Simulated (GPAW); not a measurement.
# As K ELNES/XANES of zinc-blende (GaAs)₁₋ₓ(InAs)ₓ at x = 0.25 from DFT, part 2 of 3

Aim: the As K edge in zinc-blende (GaAs)₁₋ₓ(InAs)ₓ at x = 0.25, one member of a composition series.

GPAW 26.7.0; X-ray absorption from dipole matrix elements to empty bands, plane-wave PAW PBE.

So far. Step 3 (The field without a hole): The mesh shows a gap of only 0.24 eV, so the system is treated as a metal and the core electron is put at the Fermi level (neutral cell).

## (5) Spectrum with XCH, As atom 2

The holes are 8.1 Å apart. In GPAW the data set carries the hole's charge, so charge=0 means a charged cell and charge=-1 a neutral one. The excited electron is kept in the cell, where it fills the lowest empty states and screens the hole. After the field has converged, empty bands are computed with the density fixed and the dipole matrix elements are summed.

The absorber has 3 Ga at 2.46 Å and 1 In at 2.58 Å (distorted tetrahedral).

xas.py reads:

```python
import numpy as np
from ase import Atoms
from ase.parallel import parprint, paropen
from gpaw import GPAW, PW, FermiDirac, Mixer, MixerDif, setup_paths
from gpaw.test import gen
setup_paths.insert(0, '.')
gen('As', name='fch1s', xcname='PBE', corehole=(1, 0, 1), write_xml=True)
from gpaw.mpi import world
world.barrier()

atoms = Atoms('GaAsGaAsInAsGaAsGaAsInAsGaAsGaAs',
    cell=[[0, 5.75425, 5.75425],
     [5.75425, 0, 5.75425],
     [5.75425, 5.75425, 0]],
    scaled_positions=[[0.0008334, 0.0000647, 0.0006685],
     [0.129677, 0.1131776, 0.1291787],
     [0.9989106, 0.002161, 0.4997516],
     [0.1104946, 0.1307577, 0.6302108],
     [0.9983845, 0.5021183, 0.9993261],
     [0.1294469, 0.6297677, 0.1293305],
     [0.0010689, 0.501083, 0.4998455],
     [0.13013, 0.6313656, 0.6107251],
     [0.5004598, 0.9997514, 0.9998963],
     [0.6303799, 0.1301996, 0.1098392],
     [0.4989023, 0.9996738, 0.498405],
     [0.628369, 0.1284456, 0.629138],
     [0.4994598, 0.5004958, 0.996533],
     [0.6101879, 0.6292708, 0.1276281],
     [0.500824, 0.4988885, 0.4980724],
     [0.6307019, 0.6109632, 0.6266168]],
    pbc=True)
atoms.calc = calc = GPAW(legacy_gpaw=True, mode=PW(400, force_complex_dtype=True), xc='PBE', setups={1: 'fch1s'},
    kpts={'size': (3, 3, 3), 'gamma': True}, occupations=FermiDirac(0.1),
    charge=-1, mixer=Mixer(0.1, 5, 50), maxiter=150,
    convergence={'density': 0.0001, 'eigenstates': 1e-6}, txt='scf.txt')
energy = atoms.get_potential_energy() + calc.get_reference_energy()
ef = calc.get_fermi_level()
out = dict(energy=energy, fermi=ef, forces=atoms.get_forces().tolist())
parprint(f'all-electron energy {energy:.4f} eV, Fermi level {ef:.4f} eV')
ev = np.array([[calc.get_eigenvalues(k, s) for k in range(len(calc.get_ibz_k_points()))] for s in range(calc.get_number_of_spins())])
out['homo'], out['lumo'], out['counts'] = ev[ev < ef].max(), ev[ev > ef].min(), sorted(set((ev < ef).sum((0, 2)).tolist()))
out['filled'] = (ev[:, 0] < ef).sum(1).tolist()

from ase.units import Ha
from gpaw.xas import dipole_matrix_elements
nb = int(calc.get_number_of_electrons() / 2) + 195
top, nb = nb, nb + 8 + nb // 12
nscf = calc.fixed_density(kpts={'size': (4, 4, 4), 'gamma': True}, nbands=nb,
    convergence={'bands': top, 'eigenstates': 5e-3}, maxiter=60, txt='nscf.txt')
cell = atoms.cell.array
ops = [cell.T @ U.T @ np.linalg.inv(cell.T) for U in nscf.wfs.kd.symmetry.op_scc]
E = np.arange(-6, 30, 0.1)
fwhm = np.interp(E, [4, 25], [2.14, 3.5])
Y, X, zero, highest = 0, 0, 1e9, 1e9
for spin in range(nscf.get_number_of_spins()):
    wfs = nscf.wfs
    mine = wfs.bd.get_slice()  # this rank's bands
    A = dipole_matrix_elements(wfs.setups[1])
    eps = np.zeros((wfs.kd.nibzkpts, nb))
    d = np.zeros((3, A.shape[1], wfs.kd.nibzkpts, nb), complex)
    for kpt in wfs.kpt_u:
        if kpt.s == spin and 1 in kpt.P_ani:
            eps[kpt.k, mine] = kpt.eps_n * Ha
            d[:, :, kpt.k, mine] = (kpt.weight * wfs.nspins / 2) ** 0.5 * np.inner(A, kpt.P_ani[1])
    world.sum(eps)
    world.sum(d)
    T = np.einsum('amkn,bmkn->abkn', d, d.conj()).real
    T = sum(np.einsum('ai,ijkn,bj->abkn', R, T, R) for R in ops) / len(ops)
    empty = eps > ef
    zero, highest = min(zero, eps[empty].min()), min(highest, eps[:, top - 1].min())
    lines = [(eps, T, empty)] if spin == 0 else lines + [(eps, T, empty)]
for eps, T, empty in lines:
    f = np.einsum('aakn->akn', T).reshape(3, -1)
    x = eps.ravel() - zero
    w = np.interp(x, E, fwhm) / 2.35482
    g = np.exp(-0.5 * ((E[:, None] - x) / w) ** 2) / (w * (2 * np.pi) ** 0.5)
    Y = Y + (f * empty.ravel()) @ g.T
    X = X + (f * ~empty.ravel()) @ g.T
out.update(E=E.round(2).tolist(), xas=Y.tolist(), xes=X.tolist(), zero=zero, valid=highest - zero, nk=len(eps), nb=nb)
for i in range(0, len(E), 10):
    parprint(f'{E[i]:7.2f}', *(f'{v:10.3e}' for v in Y[:, i]))
import json
with paropen('out.json', 'w') as f:
    json.dump(out, f)
```

Run with:

```console
OMP_NUM_THREADS=1 mpirun -n 4 gpaw python xas.py
```

Numbers of over 12 decimals in the logs are rounded to 6 here.

What it wrote:

```text
Input parameters:
  charge: -1
  convergence: {density: 0.0001,
                eigenstates: 1e-06}
  kpts: {gamma: True,
         size: (3, 3, 3)}
  maxiter: 150
  mixer: {backend: pulay,
          beta: 0.1,
          method: separate,
          nmaxold: 5,
          weight: 50}
  mode: {ecut: 400.0,
         force_complex_dtype: True,
         name: pw}
  occupations: {fixmagmom: False,
                name: fermi-dirac,
                width: 0.1}
  setups: {1: fch1s}
  xc: PBE

Initialize ...

[... PAW data sets ...]

Reference energy: -1117371.053013  # eV

Spin-paired calculation

[... convergence settings ...]
Symmetries present (total): 1
  [... symmetry matrices ...]

27 k-points: 3 x 3 x 3 Monkhorst-Pack grid
14 k-points in the irreducible part of the Brillouin zone
       k-points in crystal coordinates                weights
   0:     0.00000000    0.00000000    0.00000000          1/27
   1:     0.00000000    0.00000000    0.33333333          2/27
   2:     0.00000000    0.33333333   -0.33333333          2/27
   3:     0.00000000    0.33333333    0.00000000          2/27
   4:     0.00000000    0.33333333    0.33333333          2/27
   5:     0.33333333   -0.33333333   -0.33333333          2/27
   6:     0.33333333   -0.33333333    0.00000000          2/27
   7:     0.33333333   -0.33333333    0.33333333          2/27
   8:     0.33333333    0.00000000   -0.33333333          2/27
   9:     0.33333333    0.00000000    0.00000000          2/27
          ...
  13:     0.33333333    0.33333333    0.33333333          2/27

Wave functions: Plane wave expansion
  Cutoff energy: 400.000 eV
  Number of coefficients (min, max): 6879, 6951
  Pulay-stress correction: 0.000000 eV/Ang^3 (de/decut=0.000000)
  Using FFTW library
  Wavefunction extrapolation:
    Improved wavefunction reuse through dual PAW basis

Occupation numbers: Fermi-Dirac:
  width: 0.1000  # eV

Eigensolver
   Davidson(niter=2)

Densities:
  Coarse grid: 40*40*40 grid
  Fine grid: 80*80*80 grid
  Total Charge: 0.000000

Density mixing:
  Method: separate
  Backend: pulay
  Linear mixing parameter: 0.1
  old densities: 5
  Width of damping distribution: 1.1
  Damping of long wavelength oscillations: 50

[... Hamiltonian set-up ...]
Number of atoms: 16
Number of atomic orbitals: 74
Number of bands in calculation: 55
Number of valence electrons: 85
Bands to converge: occupied

... initialized

Initializing position-dependent things.

Density initialized from atomic densities
Creating initial wave functions:
  55 bands from LCAO basis set

                                    In

                                         Ga

                             As In
                    Ga            Ga
                     As
                         Ga
                       As

             As            As

                   As
                       Ga
                     As
            As

       Ga

Atomic positions and initial magnetic moments

Positions:
   0 Ga     0.004219    0.008642    0.005168    ( 0.0000,  0.0000,  0.0000)
   1 As     1.394579    1.489520    1.397446    ( 0.0000,  0.0000,  0.0000)
   2 Ga     2.888131    8.623677    5.760416    ( 0.0000,  0.0000,  0.0000)
   3 As     4.378803    4.262204    1.388226    ( 0.0000,  0.0000,  0.0000)
   4 In     8.639686   11.495326    8.634268    ( 0.0000,  0.0000,  0.0000)
   5 As     4.368041    1.489070    4.368711    ( 0.0000,  0.0000,  0.0000)
   6 Ga     5.759593    2.882387    2.889508    ( 0.0000,  0.0000,  0.0000)
[...]
13 As     4.355385    4.245578    7.132155    ( 0.0000,  0.0000,  0.0000)
  14 Ga     5.736762    5.747900    5.752596    ( 0.0000,  0.0000,  0.0000)
  15 As     7.121345    7.234926    7.144851    ( 0.0000,  0.0000,  0.0000)

Unit cell:
           periodic     x           y           z      points  spacing
  1. axis:    yes    0.000000    5.754250    5.754250    40     0.1661
  2. axis:    yes    5.754250    0.000000    5.754250    40     0.1661
  3. axis:    yes    5.754250    5.754250    0.000000    40     0.1661

  Lengths:   8.137738   8.137738   8.137738
  Angles:   60.000000  60.000000  60.000000

Effective grid spacing dv^(1/3) = 0.1812

iter:   1   -77.425336
iter:   2   -75.785017   -1.98  -0.96
iter:   3   -74.028095   -1.39  -1.01
iter:   4   -74.126841   -2.23  -1.26
iter:   5   -73.984756   -2.47  -1.39
iter:   6   -73.973870   -2.60  -1.90
iter:   7   -73.946442c  -3.25  -2.17
iter:   8   -73.945930c  -4.25  -2.72
iter:   9   -73.945007c  -4.64  -2.75
iter:  10   -73.945006c  -5.70  -3.09
iter:  11   -73.945065c  -5.37  -3.18
iter:  12   -73.945022c  -5.93  -3.38
iter:  13   -73.945018c  -6.90c -3.73
iter:  14   -73.945002c  -6.91c -3.82
iter:  15   -73.945007c  -7.15c -3.99
iter:  16   -73.945001c  -7.44c -4.06c

Converged after 16 iterations.

Dipole moment: (-27.365762, -26.965934, -27.528918) |e|*Ang

Energy contributions relative to reference atoms: (reference = -1117371.053013)

Kinetic:       +240.352661
Potential:     -218.674457
External:        +0.000000
XC:             -96.313105
Entropy (-ST):   -0.059094
Local:           +0.719446
SIC:             +0.000000
--------------------------
Free energy:    -73.974547
Extrapolated:   -73.945001

Showing only first 2 kpts
 Kpt  Band  Eigenvalues  Occupancy
  0    40      4.85265    1.99999
  0    41      4.85741    1.99999
  0    42      4.88183    1.99999
  0    43      5.64384    1.97082

  1    40      4.55703    2.00000
  1    41      4.56454    2.00000
  1    42      5.77041    1.90024
[...]
Fermi level: 6.06511

No gap
No difference between direct/indirect transitions

Forces in eV/Ang:
  0 Ga   -0.47239   -0.55707   -0.46420
  1 As   -0.04815    0.05366   -0.04597
  2 Ga    0.54368    0.47383   -0.47924
  3 As   -0.00814   -0.01634    0.11747
  4 In    0.45396   -0.45691    0.46788
  5 As    0.01358    0.13650    0.00818
  6 Ga    0.02643   -0.02977   -0.08468
[...]
13 As    0.03787   -0.00867   -0.14028
 14 Ga    0.03485    0.08021    0.02103
 15 As    0.01666   -0.02267    0.01283
Scalar-relativistic atomic PBE calculation for As (Arsenic, Z=33)
Core hole in 1s state (1s occupation: 1.0)
600 radial gridpoints.
|------------------------------------------------|
|------------------------------------------------|
[... the atom generator's iteration count ...]

Energy contributions:
-------------------------
Kinetic:    +1851.248669
XC:           -73.531634
Potential:  -3600.166259
-------------------------
Total:      -1822.449223

state      eigenvalue         ekin         rmax
-----------------------------------------------
1s^1.0 :  -445.263957   560.000236        0.030
2s^2.0 :   -58.288052   111.893877        0.167
2p^6.0 :   -52.217924   110.227557        0.132
3s^2.0 :    -8.061247    26.339154        0.508
3p^6.0 :    -5.996830    24.149555        0.501
3d^10.0:    -2.360744    19.310469        0.452
4s^2.0 :    -0.971867     3.776914        1.511
4p^3.0 :    -0.567835     2.620394        1.753
-----------------------------------------------
(units: Bohr and Hartree)

Generating PAW setup
Kinetic energy of the core from tauc = 1855.494658136941
Cutoffs:
rc(s)=2.000
rc(p)=2.000
rc(d)=2.000
rc(vbar)=1.800
rc(comp)=2.000
rc(nct)=2.000

Kinetic energy of the core states: 1835.833659
Charge: 1.0
Core electrons: 27.0
Valence electrons: 5.0
Pseudo-core charge: 0.751850
Shape function alpha=2.500
Pseudo-electron charge 6.366203
state    eigenvalue         norm
--------------------------------
4s(2) :    -0.971867     1.258173
*s    :     0.028133
4p(3) :    -0.567835     1.032669
*p    :     0.432165
*d    :     0.000000
--------------------------------

Diagonalizing with gridspacing h=0.050

state   all-electron     PAW
-------------------------------
4s:      -0.971867    -0.972276
4p:      -0.567835    -0.568225
*d:                   -0.128592
*f:                   -0.019690
-------------------------------
all-electron energy -1117444.9980 eV, Fermi level 6.0651 eV
[...]
27.00  7.038e-08  7.049e-08  7.051e-08
  28.00  6.143e-08  6.171e-08  6.163e-08
  29.00  5.889e-08  5.935e-08  5.922e-08
```

Wall time 7.6 min (4 MPI ranks of Arm Neoverse V1, shared host); peak memory 0.8 GiB; 31 min of CPU time.

The As K spectrum, As atom 2, excited-electron core hole (neutral cell) (energy from the lowest empty level; intensity scaled to a mean of 1 over the first 20 eV):

```csv
E (eV),intensity
-2.0,0.02
-1.5,0.07
-1.0,0.18
-0.5,0.41
0.0,0.70
0.5,0.98
1.0,1.16
1.5,1.23
2.0,1.28
2.5,1.37
3.0,1.47
3.5,1.49
4.0,1.41
4.5,1.30
5.0,1.25
5.5,1.26
6.0,1.29
6.5,1.27
7.0,1.21
7.5,1.14
8.0,1.06
8.5,0.97
9.0,0.87
9.5,0.79
10.0,0.76
10.5,0.76
11.0,0.79
11.5,0.81
12.0,0.82
12.5,0.82
13.0,0.80
13.5,0.78
14.0,0.76
14.5,0.76
15.0,0.78
15.5,0.82
16.0,0.85
16.5,0.87
17.0,0.87
17.5,0.85
18.0,0.84
18.5,0.84
19.0,0.85
19.5,0.87
20.0,0.89
20.5,0.91
21.0,0.91
21.5,0.92
22.0,0.94
22.5,0.96
23.0,0.98
23.5,0.99
24.0,0.99
24.5,0.96
25.0,0.91
25.5,0.84
26.0,0.77
26.5,0.70
27.0,0.64
```

Main maxima below 26 eV (height): 3.4 eV (1.49), 6.0 eV (1.29), 12.2 eV (0.82), 16.6 eV (0.87) and 23.6 eV (1.00). A K edge sees empty p states on the absorber.

The energy difference (zero at 11902 eV) isn't read as a photon energy: for so heavy an absorber the terms left out (the hole's spin, the functional's error) amount to tens of eV or more.

## (6) Reference energy of the cell

The absorbing element, whose data set is made anew, changes for the next run, so it gets a reference energy of its own.

scf.py reads:

```python
import numpy as np
from ase import Atoms
from ase.parallel import parprint, paropen
from gpaw import GPAW, PW, FermiDirac, Mixer, MixerDif, setup_paths
from gpaw.test import gen
setup_paths.insert(0, '.')
gen('Ga', name='nch1s', xcname='PBE', corehole=(1, 0, 0), write_xml=True)
from gpaw.mpi import world
world.barrier()

atoms = Atoms('GaAsGaAsInAsGaAsGaAsInAsGaAsGaAs',
    cell=[[0, 5.75425, 5.75425],
     [5.75425, 0, 5.75425],
     [5.75425, 5.75425, 0]],
    scaled_positions=[[0.0008334, 0.0000647, 0.0006685],
     [0.129677, 0.1131776, 0.1291787],
     [0.9989106, 0.002161, 0.4997516],
     [0.1104946, 0.1307577, 0.6302108],
     [0.9983845, 0.5021183, 0.9993261],
     [0.1294469, 0.6297677, 0.1293305],
     [0.0010689, 0.501083, 0.4998455],
     [0.13013, 0.6313656, 0.6107251],
     [0.5004598, 0.9997514, 0.9998963],
     [0.6303799, 0.1301996, 0.1098392],
     [0.4989023, 0.9996738, 0.498405],
     [0.628369, 0.1284456, 0.629138],
     [0.4994598, 0.5004958, 0.996533],
     [0.6101879, 0.6292708, 0.1276281],
     [0.500824, 0.4988885, 0.4980724],
     [0.6307019, 0.6109632, 0.6266168]],
    pbc=True)
atoms.calc = calc = GPAW(legacy_gpaw=True, mode=PW(400, force_complex_dtype=True), xc='PBE', setups={0: 'nch1s'},
    kpts={'size': (3, 3, 3), 'gamma': True}, occupations=FermiDirac(0.1),
    charge=0, mixer=Mixer(0.1, 5, 50), maxiter=150,
    convergence={'density': 0.0001, 'eigenstates': 1e-6}, txt='scf.txt')
energy = atoms.get_potential_energy() + calc.get_reference_energy()
ef = calc.get_fermi_level()
out = dict(energy=energy, fermi=ef, forces=atoms.get_forces().tolist())
parprint(f'all-electron energy {energy:.4f} eV, Fermi level {ef:.4f} eV')
ev = np.array([[calc.get_eigenvalues(k, s) for k in range(len(calc.get_ibz_k_points()))] for s in range(calc.get_number_of_spins())])
out['homo'], out['lumo'], out['counts'] = ev[ev < ef].max(), ev[ev > ef].min(), sorted(set((ev < ef).sum((0, 2)).tolist()))
out['filled'] = (ev[:, 0] < ef).sum(1).tolist()
import json
with paropen('out.json', 'w') as f:
    json.dump(out, f)
```

Run with:

```console
OMP_NUM_THREADS=1 mpirun -n 4 gpaw python scf.py
```

What it wrote:

```text
Input parameters:
  convergence: {density: 0.0001,
                eigenstates: 1e-06}
  kpts: {gamma: True,
         size: (3, 3, 3)}
  maxiter: 150
  mixer: {backend: pulay,
          beta: 0.1,
          method: separate,
          nmaxold: 5,
          weight: 50}
  mode: {ecut: 400.0,
         force_complex_dtype: True,
         name: pw}
  occupations: {fixmagmom: False,
                name: fermi-dirac,
[...]
4s(2) :    -0.328732     1.135119
*s    :     0.671268
4p(1) :    -0.094810     1.011555
*p    :     0.905190
*d    :     0.000000
--------------------------------

Diagonalizing with gridspacing h=0.050

state   all-electron     PAW
-------------------------------
4s:      -0.328732    -0.328886
4p:      -0.094810    -0.094897
*d:                    0.028969
*f:                    0.063419
-------------------------------
all-electron energy -1129347.1707 eV, Fermi level 5.1293 eV
[key lines of the parts left out:]
Converged after 15 iterations.
Dipole moment: (-26.625861, -26.289140, -26.791613) |e|*Ang
Free energy:    -64.521165
Fermi level: 5.12934
```

Wall time 54 s (4 MPI ranks); peak memory 0.36 GiB.

Reference energy: -1129347.171 eV with the cores included.

[end of part 2 of 3]

[Banner, clock and machine lines of the logs are left out without a mark of their own.]

[Logs are printed without paths, hosts, clocks, repeated set-up lines and the standing remarks that a program may print on its own settings, such as how far it seeks lower states.]

[Hosts, paths, dates, database ids (printed as entryN), source tags and the programs' standing remarks are cut or masked in the printed files.]

[Lists of maxima count a maximum above −3 eV only where it reaches 4 % of the highest in the window and stands out from its surroundings by 2 % of it (1.5 % where it reaches 55 %); shoulders and weaker maxima are passed over, and of the rest the first, up to two pre-edge ones and the few strongest are named.]
